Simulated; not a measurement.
# The potential step between two gates: 2H-MoS2 under 2H-MoSSe, AB

Two oppositely charged gates put a neutral stack in a displacement field D. The voltage between them is D/ε₀ times an electrical distance, shorter than the real one because the stack screens.

**Method.** Plane waves with PAW datasets (the program's set soft_2), PBE-D3(BJ); isolated slab, charged sheets 6 Å from the outer atoms behind model barriers, atoms held. Voltages count from the uncharged case.

```
  run  D/ε₀ (V/nm)  step in an electron's potential, upper less lower gate (eV)
run 1        0.000                                                        0.000
run 2        0.543                                                        0.585
run 3        1.086                                                        1.170
run 4        2.171                                                        2.340
run 5        4.343                                                            ?
```

Q: Estimate the withheld value from the rows shown.

A least-squares line through the 4 rows shown has slope 1.0779 and intercept −0.0003; no row lies more than 0.001 eV off it. The size of the slope, 1.078 nm, is the electrical distance; the sheets are 2.132 nm apart, and screening reaches beyond the outer atoms. At 4.343 it gives 1.0779 × 4.343 + (−0.0003) = 4.681 eV, beyond the rows fitted. Rounding and scatter of the rows alone allow about ±0.003 eV there.

The run itself gives 4.674 eV: a miss of −0.007 eV, or 0.1 % of the value. Screening stays linear to within 1 % over this range.

**Limits.** The gates are model sheets, not atoms.

Wall times in the study that this comes from, which may hold more runs than are used here (PBE-D3(BJ), Mo2SeS3, 6 atoms, cutoff 420 eV), all on 4 threads of Arm Neoverse V1, shared host:

| run | k-mesh | runs | wall time |
| --- | --- | --- | --- |
| cell relaxation | 12×12×1 | 1 | 71 s |
| SCF, bands and DOS | 30×30×1 | 3 | 93 s to 1.7 min each |
| SCF and bands | 30×30×1 | 2 | 98 s to 1.7 min each |

[Logs are printed without paths, hosts, clocks, repeated set-up lines and the standing remarks that a program may print on its own settings, such as how far it seeks lower states.]
